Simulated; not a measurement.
Computed results, one entry a study.

## LiMg2Mn4Cr, from a guessed structure to a relaxed one

Symmetry: Amm2, No. 38, orthorhombic system. The conventional cell has a = 4.157 Å, b = 5.370 Å, c = 10.061 Å, α = 90.00°, β = 90.00°, γ = 90.00°. Mn has 4 Mn at 2.29 to 2.31 Å and 2 Li at 2.74 Å and 4 Mg at 2.87 Å nearest. Nearest to Mn lie 4 Mn at 2.29 to 2.63 Å and 2 Cr at 2.52 Å and 1 Li at 2.67 Å and 2 Mg at 2.73 Å. Nearest to Mn lie 6 Mn at 2.31 to 2.63 Å and 2 Cr at 2.69 Å and 4 Mg at 2.81 to 2.89 Å. Nearest to Cr lie 6 Mn at 2.52 to 2.69 Å and 2 Li at 2.70 Å and 2 Mg at 2.74 Å. Mg has 2 Li at 2.65 Å and 2 Mg at 2.66 to 2.71 Å and 6 Mn at 2.73 to 2.89 Å and 1 Cr at 2.74 Å nearest. Nearest to Li lie 4 Mg at 2.65 Å and 4 Mn at 2.67 to 2.74 Å and 2 Cr at 2.70 Å. Farther neighbours are not listed.

```yaml
method: DFT, PBEsol, plane-wave PAW, files of the set soft_1, scalar-relativistic, ferromagnetic start, cell and ions relaxed at zero pressure; PAW set soft_1
program: unnamed code
settings: cutoff 420 eV, 6×6×6 k-mesh, Fermi-Dirac occupations, smearing width 0.05 eV, collinear spin, PAW set soft 1, starting moments 4 4 4 4 3 0 0 0 μB
cost: 1 run, 13 min in all on 4 threads of Arm Neoverse V1, shared host (the runs of this entry)
notes: The run is spin-polarised, with a total moment of 3.06 μB a cell (absolute 12.37). The program’s warnings: seeded moment not kept.
space_group_relaxed: Amm2
conventional_cell: a = 4.157, b = 5.370, c = 10.061 Å; α = 90.0°, β = 90.0°, γ = 90.0°
volume_per_atom: 14.04 Å³ (guess 14.54)
total_moment: 3.06 μB in the cell of 8 atoms
```

LiMg2Mn4Cr relaxes to Amm2 with a = 4.157, b = 5.370 and c = 10.061 Å. The guessed volume was 4 % too large.

[Logs are printed without paths, hosts, clocks, repeated set-up lines and the standing remarks that a program may print on its own settings, such as how far it seeks lower states.]

[Hosts, paths, dates, database ids (printed as entryN), source tags and the programs' standing remarks are cut or masked in the printed files.]
